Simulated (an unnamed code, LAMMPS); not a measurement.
# A ladder of settings on Ca2+ triflate in trimethyl phosphate and a fluorinated ether (TTE) and ethyl methyl carbonate at 300 K (133 atoms), part 4 of 4

Aim: see how far forces, energy, pressure and gap of Ca2+ triflate in trimethyl phosphate and a fluorinated ether (TTE) and ethyl methyl carbonate at 300 K (133 atoms) move when the settings change, and what each change costs. A setting counts as converged where the r.m.s. difference of forces stays under 1 % of the r.m.s. force.

unnamed code; Kohn-Sham DFT, PBE+D3(BJ), PAW (set soft_2), plane waves.

The cell: 26 F, 25 C, 33 O, 38 H, 2 P, 6 S and 3 Ca. The network of contacts between molecules at the start is that of the classical potential that made the cell. The density was typed from a rule of thumb and may lie off the real one at this temperature. The Brillouin zone is sampled at Γ only, in a cell whose shortest periodic width is 12 Å.

So far. Step 6 (Spin polarised): Forces differ from the reference by 0.015 meV/Å r.m.s., 0.0016 % of their size. The run ended on the unpolarised solution; from a start without moments that doesn't show that none is preferred. Step 7 (Functional PBEsol+D3(BJ)): Forces differ from the reference by 156 meV/Å r.m.s., 16 % of their size; the pressure by -1.4 GPa and the gap by -0.011 eV.

## 9. The reference in detail (continued)

Electrostatic potential energy in the bc plane at fractional x = 0.406, with atoms of C and O and H and P and F within 0.2 Å of it. With pseudopotentials it is smooth inside the atoms' cores, unlike the true potential.

Values in eV, 13 rows by 16 columns, each cell a mean:
```
  6   4 -18 -40 -22   1  -1 -14   4   5  -7  -6   1   0   5   6
  5 -21 -29 -24 -10   4   4   2   5   6   6   6   6   6   6   5
  2  -2  -1   4   4   6   6   5   5   5   2  -4  -8 -18   2   2
  2   5   6   6   6   6   5  -2 -18  -7 -15 -36 -23 -23   2   2
  4   5   6   6   6   6   5  -6 -31  -8  -3  -7  -1   4   5   4
  6   4   5   4   4   5   5   2 -10   4   5   4   2   2   2   6
  6   6   4  -8 -16   2   5   5   5   5   5  -8  -7   4   5   6
  6   6   5   0  -3   3   5   5   4   1   3   3   3   5   6   6
  6   6   6   5   5   6   5  -6  -1   2   4   6   6   6   6   6
  6   5   6   6   6   6   5  -5   3   5   6   6   6   6   6   6
  6   3   4   5   6   6   6   5   6   6   6  -3 -30  -2   6   6
  6   4  -7 -18   4   5   2   4   6   6   5  -4 -32  -6   5   6
  6   5 -11 -29  -1   3  -1   3   5   5 -19 -25 -33 -16   3   6
```
Columns run along b (12.2 Å; values clipped at the 3rd and 97th percentile), rows up along c (12.2 Å). Atoms in or near the plane, at fractional coordinates: C at (0.52, 0.67), O at (0.82, 0.76), H at (0.74, 0.48), P at (0.21, 0.93), O at (0.20, 0.06), H at (0.46, 0.94), H at (0.47, 0.30), F at (0.77, 0.16).

Mean Löwdin charges: C +0.19, Ca +1.74, F -0.22, H +0.21, O -0.66, P +2.14 e (they miss 1.4 % of the electrons, so they add up to more than the cell's charge).

## 10. Local order

Bonds and neighbours are counted at the geometry of the runs.

Density 1.60 g/cm³, 13.52 Å³ an atom.

Pair distribution functions g(r), in bins of 0.2 Å:

```
r (Å)  total   H-H   H-O   H-F    H-C   H-S  H-Ca
 1.00   1.62  0.00  0.00  0.00  15.10  0.00  0.00
 1.20   1.05  0.00  0.00  0.00   8.80  0.00  0.00
 1.40   2.54  0.00  0.00  0.00   0.00  0.00  0.00
 1.60   0.48  1.44  0.00  0.00   0.00  0.00  0.00
 1.80   0.87  8.91  0.00  0.00   0.00  0.00  0.00
 2.00   0.58  0.00  3.03  0.72   0.70  0.00  0.00
 2.20   0.97  0.41  1.12  0.15   1.58  0.00  0.00
 2.40   1.11  2.22  0.49  0.77   0.52  0.00  0.00
 2.60   1.14  0.59  0.83  1.20   0.65  0.00  0.00
 2.80   0.83  0.63  1.09  1.19   0.48  0.00  0.00
 3.00   0.89  1.27  0.56  1.20   0.66  0.00  0.00
 3.20   0.69  0.67  0.61  0.84   0.82  0.30  0.00
 3.40   0.82  0.42  0.99  0.87   0.84  0.00  1.05
 3.60   0.95  0.92  0.84  0.88   0.64  0.74  0.99
 3.80   0.89  0.83  0.59  0.80   1.11  0.87  0.45
 4.00   1.02  1.24  1.21  1.26   1.46  0.38  1.17
 4.20   0.98  1.64  0.74  1.11   1.58  0.53  0.36
 4.40   0.96  1.19  1.01  0.79   0.97  0.64  0.00
 4.60   1.07  1.22  0.68  1.06   1.27  1.04  0.57
 4.80   1.13  1.50  1.12  1.14   1.67  0.82  1.64
 5.00   1.06  1.22  1.12  0.93   1.02  0.75  0.26
 5.20   1.11  1.14  1.02  0.99   1.29  1.74  1.15
 5.40   1.09  0.88  1.10  0.96   1.17  1.08  1.08
 5.60   1.04  1.04  1.00  1.04   1.01  1.40  1.00
 5.80   1.03  1.12  0.90  1.01   1.05  0.55  0.55
 6.00   1.04  0.83  1.07  1.37   0.91  0.96  0.00
```

Bonds by pair of elements; cutoffs follow the first minimum of g(r), held within bounds set by covalent radii, and pairs that aren't listed don't count as bonded:

```
pair A-B  cutoff (Å)  bonds  mean length (Å)  spread (Å)  shortest (Å)  B about A  A about B
     H-C        1.34     38             1.09       0.034          1.02          1       1.52
     O-C        1.73     18             1.39       0.073          1.21      0.545       0.72
     O-S        1.88     18             1.45       0.019          1.43      0.545          3
    O-Ca        2.93     17             2.39       0.077          2.25      0.515       5.67
     O-P        2.02      8             1.58       0.052          1.49      0.242          4
     F-C        1.62     26             1.37       0.023          1.32          1       1.04
    F-Ca        2.77      1             2.38           0          2.38      0.038      0.333
     C-C        1.85      5             1.52       0.028          1.50        0.4        0.4
     C-S        2.21      6             1.85       0.042          1.78       0.24          1
```

How many atoms have how many bonded neighbours:

```
element  mean   1   2  3   4  6
      C  3.92   0   0  2  23  0
     Ca     6   0   0  0   0  3
      F  1.04  25   1  0   0  0
      H     1  38   0  0   0  0
      O  1.85   5  28  0   0  0
      P     4   0   0  0   2  0
      S     4   0   0  0   6  0
```

With the cutoffs above, 92 % of C atoms have 4, all Ca atoms have 6, 96 % of F atoms have 1 and all H atoms have 1 bonded neighbour.

A closer look about S124, which bears the longest force: 10 atoms, nearest first, numbered in the order of the input, with positions taken from that point.

```
atom      x      y      z  distance (Å)  bonds  Löwdin charge (e)     Fx     Fy  Fz (eV/Å)
S124   0.00   0.00   0.00          0.00      4               2.32   3.09  -1.91      -0.40
O123  -0.03   0.77  -1.22          1.45      2              -0.80  -0.38   0.78      -0.78
O126   0.07   0.78   1.23          1.46      2              -0.84  -0.18   0.98       0.90
O125   1.00  -1.10   0.00          1.48      1              -0.76  -1.44   0.85      -0.32
C127  -1.64  -0.79   0.03          1.82      4               0.64  -2.19  -0.94       0.54
F129  -2.06  -0.88   1.36          2.62      1              -0.23   0.16  -0.08      -1.74
F130  -2.57  -0.07  -0.67          2.66      1              -0.21   0.73  -0.30       0.87
F128  -1.65  -2.05  -0.53          2.68      1              -0.22   0.26   1.12       0.80
 H52  -0.29   3.22   0.15          3.24      1               0.19   0.19   0.67       0.39
 F11   3.13   0.57   1.31          3.44      2              -0.27  -0.09   0.16      -0.71
```

The column of bonds counts only the pairs H-C within 1.34 Å, O-C within 1.73 Å, O-S within 1.88 Å, O-Ca within 2.93 Å, O-P within 2.02 Å, F-C within 1.62 Å, F-Ca within 2.77 Å, C-C within 1.85 Å, C-S within 2.21 Å; other neighbours, such as metal atoms beside each other in a compound, aren't counted, and periodic images can show an atom twice.

## 11. Summary of results

| Item | Value |
| --- | --- |
| free energy per atom | -443.4915 eV/atom |
| pressure | 0.8306 GPa |
| r.m.s. force component | 0.9823 eV/Å |
| gap (highest filled to lowest empty level) | 4.514 eV |
| wall time of the 5 DFT runs | 6 min |

**Reading.** Tightening the reference moves its forces by 5.0e-4 % with the preset high at the same cutoff, within the tolerance. No finished run tests a higher cutoff or a denser k-mesh on its own, so convergence there is open. The change to functional PBEsol+D3(BJ) moves the forces by 156 meV/Å r.m.s. (16 %). Left aside here: spin polarised (0.015 meV/Å).

In the run with charge -1 (smearing 0.025 eV, spin polarised): the moment of 0.46 μB falls short of a whole electron because smearing spreads the odd electron over both spins. In the reference run: the highest filled and lowest empty levels differ by 4.51 eV (at Γ alone); a semilocal functional tends to put such gaps too low. In a disordered cell it changes from sample to sample and from frame to frame. With the cutoffs above, 92 % of C atoms have 4, all Ca atoms have 6, 96 % of F atoms have 1 and all H atoms have 1 bonded neighbour.

Caveats: In the spin-polarised runs the search for a state of lower energy was switched off. The force components of 0.98 eV/Å r.m.s. reflect the temperature of the frame as well as the gap between the generating potential and DFT, above all in bond lengths inside molecules. The pressure of a single frame lacks the kinetic term. Charged cells carry a uniform neutralising background, with no correction for images.

Measured cost of this study's runs, whether or not they are used above (Ca3P2H38C25S6O33F26, 133 atoms), on shared hosts:

| program | run | level | charge | k-mesh | cutoff | hardware | runs | wall time |
| --- | --- | --- | --- | --- | --- | --- | --- | --- |
| unnamed code | SCF and DOS | PBE+D3(BJ) | 0 | 1×1×1 | 420 eV | 4 threads of Arm Neoverse V1 | 2 | 55 to 56 s each |
| unnamed code | SCF and DOS | PBE+D3(BJ), spin-polarised | -1 | 1×1×1 | 420 eV | 4 threads of Arm Neoverse V1 | 1 | 2.2 min |
| unnamed code | SCF and DOS | PBE+D3(BJ), spin-polarised | 0 | 1×1×1 | 420 eV | 4 threads of Arm Neoverse V1 | 1 | 72 s |
| unnamed code | SCF and DOS | PBEsol+D3(BJ) | 0 | 1×1×1 | 420 eV | 4 threads of Arm Neoverse V1 | 1 | 47 s |

[Logs are printed without paths, hosts, clocks, repeated set-up lines and the standing remarks that a program may print on its own settings, such as how far it seeks lower states.]

[Hosts, paths, dates, database ids (printed as entryN), source tags and the programs' standing remarks are cut or masked in the printed files.]
